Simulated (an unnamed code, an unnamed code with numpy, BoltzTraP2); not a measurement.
# What limits the mobility in KScTe2 (invented, CuAu-ordered zincblende type)

Aim: how strongly do carriers in KScTe2 (invented, CuAu-ordered zincblende type) couple to the lattice, and what mobility can be expected? The cell was relaxed beforehand at this level; its volume lies 22.3 % under that of the starting entry.

Program: the unnamed code. Level of theory: DFT LDA, scalar-relativistic, plane waves, PAW. Results are calculated unless marked as measured.

**1. Starting point**

It takes space group P-4m2 (No. 115, tetragonal). The conventional cell has a = 4.523 Å, b = 4.523 Å, c = 7.972 Å, α = 90.00°, β = 90.00°, γ = 90.00°. Nearest to K lie 4 Te at 3.33 Å. Sc has 4 Te at 2.74 Å nearest. Te has 2 Sc at 2.74 Å and 2 K at 3.33 Å nearest. Farther neighbours and most contacts between anions are not listed.

**2. Tight relaxation**

The runs that follow take small differences, which need a base closer to rest than an ordinary relaxation gives.

input.yaml reads:

```yaml
crystal:
  lattice:
    - [4.5234738836, 0.0, 0.0]
    - [0.0, 4.5234738836, 0.0]
    - [0.0, 0.0, 7.9720052856]
  atoms:
    - { symbol: K, position: [0.0, 0.0, 0.0] }
    - { symbol: Sc, position: [0.5, 0.5, 0.5] }
    - { symbol: Te, position: [0.0, 0.5, 0.3057949497] }
    - { symbol: Te, position: [0.5, 0.0, 0.6942050503] }
kpoints:
  mp_grid: { grid: [6, 6, 4] }
hamiltonian:
  xc: lda
scf:
  occupations: { method: fixed }
output:
  forces: true
  stress: true
  eigenvalues: true
  write_density: true
  write_potential: true
  elf: true
  volumetric_format: npy
relax:
  adjacent_minimum: "off"
  f_tol: 0.001
  max_steps: 60
  cell: { stress_tol: 0.01 }
```

Run with:

```console
$ dft run input.yaml --threads 2 --pin off --max-ram 5120MiB --backend cpu --events-out ev --progress --plain --runs-dir out
```

Numbers of over 12 decimals in the logs are rounded to 6 here.

Output:

```text
Engine: dft, aarch64-unknown-linux-gnu
Pseudopotentials: kind: paw
Pseudopotential: K, paw, valence charge 9, recommended cutoff 420 eV (normal), K.paw
Pseudopotential: Sc, paw, valence charge 11, recommended cutoff 420 eV (normal), Sc.paw
Pseudopotential: Te, paw, valence charge 16, recommended cutoff 420 eV (normal), Te.paw
Functional definition: SPW92
  exchange = slater_x
[...]
F+E_penalty+E_count = -17243.56908414 eV   max|allowed force component| = 6.627e-4 eV/Å   (the final SCF, on the basis selected at the relaxed cell)
  cell:  # Å, volume = 163.0505 Å³
    - [4.521510, 0.0, 0]
    - [0.0, 4.521510, 0.0]
    - [0, 0.0, 7.975446]
  atoms:
    - { symbol: K, position: [0, 0.0, 0] }
    - { symbol: Sc, position: [0.5, 0.5, 0.500000] }
    - { symbol: Te, position: [0, 0.5, 0.305783] }
    - { symbol: Te, position: [0.5, 0.0, 0.694217] }
[key lines of the parts left out:]
SCF converged after 6 iterations
Free energy (F): -17243.569084 eV
Fermi energy:    3.820077 eV
P = ⅓ Tr σ = 0.0027 GPa (0.027 kbar)
```

The job ended after 26 s (2 threads of Arm Neoverse V2, shared host; peak memory 0.45 GiB; 52 s of CPU time).

Little changed from the start: no atom moved by 0.005 Å and no cell edge by 0.1 %.

Numbers from this step:

- free energy: -17243.5691 eV
- pressure: 0.002670 GPa
- energy per atom: -4310.8923 eV
- volume per atom: 40.76 Å³
- VBM k: 0, 0, 0
- CBM k: -0.5, -0.5, 0
- gap on the ground-state mesh: 1.758 eV
- direct gap on the ground-state mesh: 2.092 eV

**3. Effective masses**

The curvature is taken from levels at small steps around each extremum, in 13 directions and at two step lengths.

input.yaml reads:

```yaml
crystal:
  lattice:
    - [4.5215102963, 0.0, 0.0]
    - [0.0, 4.5215102963, 0.0]
    - [0.0, 0.0, 7.9754461903]
  atoms:
    - { symbol: K, position: [0.0, 0.0, 0.0] }
    - { symbol: Sc, position: [0.5, 0.5, 0.5] }
    - { symbol: Te, position: [0.0, 0.5, 0.3057831796] }
    - { symbol: Te, position: [0.5, 0.0, 0.6942168204] }
kpoints:
  mp_grid: { grid: [6, 6, 4] }
hamiltonian:
  xc: lda
scf:
  occupations: { method: gaussian, width: 0.01 }
  n_extra_bands: 10
output:
  eigenvalues: true
  eigenstates:
    kpoints:
      - [-0.5, -0.5, 0.0]
      - [-0.494243034, -0.5, 0.0]
      - [-0.5, -0.494243034, 0.0]
      - [-0.5, -0.5, 0.010154653]
      - [-0.495929211, -0.495929211, 0.0]
      - [-0.495929211, -0.504070789, 0.0]
      - [-0.495929211, -0.5, 0.007180424]
      - [-0.495929211, -0.5, -0.007180424]
      [... 151 more points cut here ...]
checkpoint:
  read: start.run
  write: ck
  compress: false
  write_wavefunctions: false
  write_every: 100000
```

Output:

```text
[...]
Crystal: 4 atoms, lattice volume = 163.050 Å³
Basis set: ecut = 420 eV, 3195 PW (Γ)
Bands: 36, of which v1, the nominal top of the filled ones, is band 26 counted from 1 (25 counted from 0)
Symmetry: 8 space group operations
[...]
k-points: 30 of 144 (time reversal used)
[...]
--- Band table (eV; the first three rows and the last of 30) ---
  k-point 0: bands = [... 22 lower, 2.7070, 2.7102, 3.8201, 3.8201, 5.9711, 6.1651, 6.4766, 6.6722, ... 6 higher]
  k-point 1: bands = [... 22 lower, 2.7087, 2.7087, 3.8127, 3.8127, 5.9550, 6.1653, 6.3306, 7.2759, ... 6 higher]
  k-point 2: bands = [... 22 lower, 2.7105, 2.7105, 3.8054, 3.8054, 5.9251, 6.1656, 6.3615, 7.8601, ... 6 higher]
  k-point 29: bands = [... 22 lower, 2.3212, 3.0666, 3.0666, 3.1350, 5.5878, 5.5878, 6.1836, 6.2928, ... 6 higher]
[key lines of the parts left out:]
SCF converged after 2 iterations
Free energy (F): -17243.569084 eV
Fermi energy:    4.699197 eV
```

It took 37 s on 2 threads; peak memory 0.68 GiB.

Numbers from this step:

```yaml
gap: 1.758 eV
least_direct_gap_at_the_extrema: 2.092 eV
```

Principal masses from central differences at 0.008 and 0.03 1/Å; none where several bands meet, where no mass tensor could be fitted or where the gap at the point is too small for a parabola. Band extrema:

```csv
band,point,k1,k2,k3,valleys in the zone,degeneracy,E - E_VBM (eV),direct gap there (eV),m1 (m_e),m2 (m_e),m3 (m_e),DOS mass of one valley (m_e),conductivity mass (m_e),non-parabolicity (1/eV)
conduction,M,-0.5,-0.5,0,1,2,1.758,2.092,-,-,-,-,-,-
conduction,Z,0,0,-0.5,1,1,2.105,2.12,2.41,2.41,4.09,2.87,2.79,-
valence,Γ,0,0,0,1,2,0,2.151,-,-,-,-,-,-
```

The refined gap is 1.758 eV, within a few meV of the value on the ground-state mesh. Spin–orbit coupling is left out, and with these heavy atoms it can move the edges and change the masses.

**4. Deformation potentials**

Levels of different cells share no zero. Differences between bands need none; single edges are taken against the potential at the nuclei and a deep semicore band.

This step: DFT LDA, scalar-relativistic, plane waves, PAW (unnamed code with numpy post-processing).

Numbers from this step:

| Quantity | Value |
| --- | --- |
| modulus for uniform scaling (Voigt) | 23.4 GPa |
| conduction volume potential | 1.935 eV, from the deepest semicore band |
| valence volume potential | 1.782 eV, from the deepest semicore band |
| longitudinal constants | 30, 30, 39.7 GPa, along x, y and z of the run's Cartesian frame, ions relaxed |
| effective acoustic potentials | 2.07, 3.62 eV, electrons and holes, as the scattering model takes them: the volume part, with a shear part where a uniaxial potential or b and d were obtained; below cubic symmetry the r.m.s. over the strain directions that were run, each counted once |
| bulk modulus | 21.5 GPa |
| volume deformation potential of the gap | 0.153 eV, dE_gap/dlnV |
| pressure coefficient of the gap | -39.5 meV/GPa |

Central differences at +-0.005; hydro per unit volume strain; mean over a degenerate set; potential at the nuclei: smooth potential under a Gaussian of 0.2 Å, mean over atoms; neither reference gives absolute potentials. Deformation, by row:

```csv
strain,band,point,kx (Å⁻¹),ky (Å⁻¹),kz (Å⁻¹),"dE/d(strain), from the electrostatic potential at the nuclei (eV)",the same from the deepest semicore band (eV),lowest branch less the mean (eV),highest branch less the mean (eV)
hydro,conduction,M,-0.695,-0.695,0,1.36,1.935,0,0
hydro,conduction,Z,0,0,-0.394,0.76,1.336,-,-
hydro,valence,Γ,0,0,0,1.207,1.782,0,0
xx,conduction,M,-0.695,-0.695,0,0.863,1.716,-0.539,0.539
xx,conduction,Z,0,0,-0.394,0.485,1.338,-,-
xx,valence,Γ,0,0,0,-0.026,0.827,-3.531,3.531
zz,conduction,M,-0.695,-0.695,0,2.357,2.303,0,0
zz,conduction,Z,0,0,-0.394,1.37,1.316,-,-
zz,valence,Γ,0,0,0,3.66,3.606,0,0
```

One per cent more volume, by uniform scaling, moves the gap of 1.76 eV by +2 meV.

**5. Zone-centre phonons and dielectric response**

Polar scattering is set by the two dielectric constants and the longitudinal optical modes, which linear response at the zone centre gives.

This step: DFT LDA, scalar-relativistic, plane waves, PAW (unnamed code).

input.yaml, the sections that differ from step 3:

```yaml
scf:
  occupations: { method: fixed }
output:
  eigenvalues: true
phonons:
  method: dfpt
  dielectric: true
  rigid_motions: translations
# crystal, kpoints, hamiltonian: as in step 3
# checkpoint: removed
```

Output:

```text
[...]
Crystal: 4 atoms, lattice volume = 163.050 Å³
Basis set: ecut = 420 eV, 3195 PW (Γ), exchange–correlation on 64×64×108 points (8 copies of the dense FFT grid, shifted against one another)
Bands: 32, of which v1, the nominal top of the filled ones, is band 26 counted from 1 (25 counted from 0)
[... 1 set-up line as in the run before ...]
k-points: 76 of 144 (irreducible under 1 space group operation, time reversal used)
[...]
optical modes at Γ + LO–TO along q̂ = [1.0000, 0.0000, 0.0000]:
      ω (cm⁻¹)  modes    IR ((D/Å)²/amu)
[...]
optical modes at Γ + LO–TO along q̂ = [0.0000, 1.0000, 0.0000]:
      ω (cm⁻¹)  modes    IR ((D/Å)²/amu)
[...]
optical modes at Γ + LO–TO along q̂ = [0.0000, 0.0000, 1.0000]:
      ω (cm⁻¹)  modes    IR ((D/Å)²/amu)
[...]
114.33      1             0.0000
        165.89      1             1.7553
        227.59      2            14.8404
        260.93      1             1.2436
[key lines of the parts left out:]
SCF converged after 10 iterations
Free energy (F): -17243.569085 eV
Fermi energy:    3.820078 eV
```

Elapsed: 3.3 min, on 2 threads; peak memory 1.8 GiB; 6.4 min of CPU time.

Numbers from this step:

```
point group : -42m
```

ε∞:

```
5.36 0.00 0.00
0.00 5.36 0.00
0.00 0.00 3.97
```

ε₀ (ions relaxed, fixed cell):

```
8.69 0.00 0.00
0.00 8.69 0.00
0.00 0.00 5.44
```

Born charge (rows field, columns displacement) (e), principal values of the symmetric part by kind of site:

```csv
atom,atoms with these values,low,middle,high,mean
K1,1,0.89,0.89,1.69,1.15
Sc2,1,1.09,3.24,3.24,2.52
Te3,2,-3.36,-1.39,-0.76,-1.84
```

In full for Te3:

```
-3.36  0.00  0.00
 0.00 -0.76  0.00
 0.00  0.00 -1.39
```

Transverse modes. Lines of the infrared spectrum (strongest = 100):

```csv
position (cm⁻¹),label,"IR intensity ((D/A)^2/amu), degenerate modes summed, relative"
28,E,0.6
100,E,7.0
114,A1,0.0
146,B2,14
228,E,100
254,B2,6.2
```

No LO-TO term; unit eigenvectors of the mass-weighted matrix. Modes at Γ, with each element's share of the kinetic energy:

```csv
mode,frequency (cm⁻¹),symmetry,K %,Sc %,Te %
1,0.0,-,12,13,75
2,0.0,-,12,13,75
3,0.0,-,12,13,75
4,28.2,E,16,10,74
5,28.2,E,16,10,74
6,99.7,E,73,0,27
7,99.7,E,73,0,27
8,114.3,A1,0,0,100
9,145.6,B2,88,1,11
10,227.6,E,0,76,24
11,227.6,E,0,76,24
12,254.1,B2,0,86,14
```

Displacements in mode 4 (28.2 cm⁻¹), the largest set to 1:
```
K1  -1.00 -0.03  0.00
Sc2  0.76  0.02  0.00
Te3  0.86 -0.02  0.00
Te4 -0.82  0.02  0.00
```

Displacements in mode 10 (227.6 cm⁻¹), the largest set to 1:
```
K1  -0.01  0.00  0.00
Sc2  1.00  0.00  0.00
Te3 -0.33  0.00  0.00
Te4 -0.02  0.00  0.00
```

The ions raise the dielectric constant from 4.90 to 7.61, as means over the axes. At Γ itself the modes leave out the LO-TO term; with it the longitudinal polar modes lie above their transverse partners.

**6. Polaron and mobility models**

The masses and dielectric data now enter closed formulas: Feynman's polaron for polar coupling.

This step: DFT LDA, scalar-relativistic, plane waves, PAW (unnamed code with numpy post-processing).

Isotropic Froehlich model, one effective LO mode; binding, v, w, mass and radius near 0 K, while the mobility takes v and w at 300 K. Polarons, by row:

```csv
carrier,Froehlich alpha,alpha hw (meV),Feynman binding energy (meV),v,w,model mass v²/w² (band masses),radius (Å),Hellwarth mobility at 300 K (cm²/Vs)
electron,3.2,84.9,89.4,3.42,2.47,1.93,8.33,2.77
hole,4.62,123,133,3.86,2.17,3.16,4.55,1.16
```

Polar modes alone. Electron mobility, Hellwarth polaron against temperature:

```csv
temperature (K),"electron mobility, Hellwarth polaron (cm²/Vs)"
100,11.7
150,5.44
200,3.83
300,2.77
400,2.35
500,2.12
700,1.85
```

Polar modes alone. The hole mobility, Hellwarth polaron by temperature:

```csv
temperature (K),"hole mobility, Hellwarth polaron (cm²/Vs)"
100,4.62
150,2.12
200,1.52
300,1.16
400,1.03
500,0.964
700,0.883
```

Formulas: α = (e²/4πε₀ħ)(1/ε∞ − 1/ε₀)√(m/2ħω) with the density-of-states mass of one valley; Feynman's variational v and w at temperature (Ōsaka), with Hellwarth's mobility on the conductivity mass; acoustic rate ∝ D² kT g(E)/C; Brooks–Herring impurities; elastic rates added at each energy, and the polar term solved with its in-scattering on Rode's ladder of energies E ± ħω; hydrogenic level 13.6 eV · m/ε₀² on the conductivity mass.

The models took:

| Item | Value |
| --- | --- |
| masses from | DFT LDA, scalar-relativistic, plane waves, PAW  |
| coupling from | DFT LDA, scalar-relativistic, plane waves, PAW  |
| ε∞ | 4.896  |
| ε static | 7.606  |
| LO energy | 26.54 meV, effective (Hellwarth-Biaggio B) |
| longitudinal modulus | 33.2 GPa |
| potential reference | deepest semicore band  |
| electron DOS mass | 3.77 m_e, one valley and band |
| electron conductivity mass | 2.26 m_e |
| electron valleys or bands | 2  |
| hole DOS mass | 7.87 m_e, one valley and band |
| hole conductivity mass | 2.61 m_e |
| hole valleys or bands | 2  |

**7. Summary of results**

```
electron polaron : α = 3.2, binding 89.4 meV, Hellwarth mobility (polar modes) 2.77 cm²/Vs at 300 K
hole polaron     : α = 4.62, binding 133 meV, Hellwarth mobility (polar modes) 1.16 cm²/Vs at 300 K
```

What this shows: Both carriers couple with intermediate strength. No relaxation-time mobility is given for the electron: its polar coupling is too strong for a scattering picture. No relaxation-time mobility is given for the hole: its polar coupling is too strong for a scattering picture. The continuum model cannot tell whether a carrier traps itself on a few atoms, as holes do in many halides and oxides. The polaron radius of the hole lies under the size of the cell, where the continuum picture fails. The pressure coefficient in the table follows from the strain along each axis, since pressure strains this cell unevenly. These are closed-form models on parabolic, isotropic bands, good for trends. They leave out intervalley, optical deformation and piezoelectric scattering, so where polar coupling is weak the mobilities can be several times too high, for holes up to ten times. Semilocal functionals usually give gaps that are too small, and light masses that are too light along with them. Spin–orbit coupling is left out, which can shift and split bands of the heavier elements. The structure was built on a prototype and is not known to exist; its stability against other structures was not tested. Below cubic symmetry pressure strains the axes unequally, so the pressure coefficient is built from the potentials along the axes and differs from −a/B.

[Launcher and loader lines and one remark on files are left out of these logs.]

[Logs are printed without paths, hosts, clocks, repeated set-up lines and the standing remarks that a program may print on its own settings, such as how far it seeks lower states.]

[Hosts, paths, dates, database ids (printed as entryN), source tags and the programs' standing remarks are cut or masked in the printed files.]
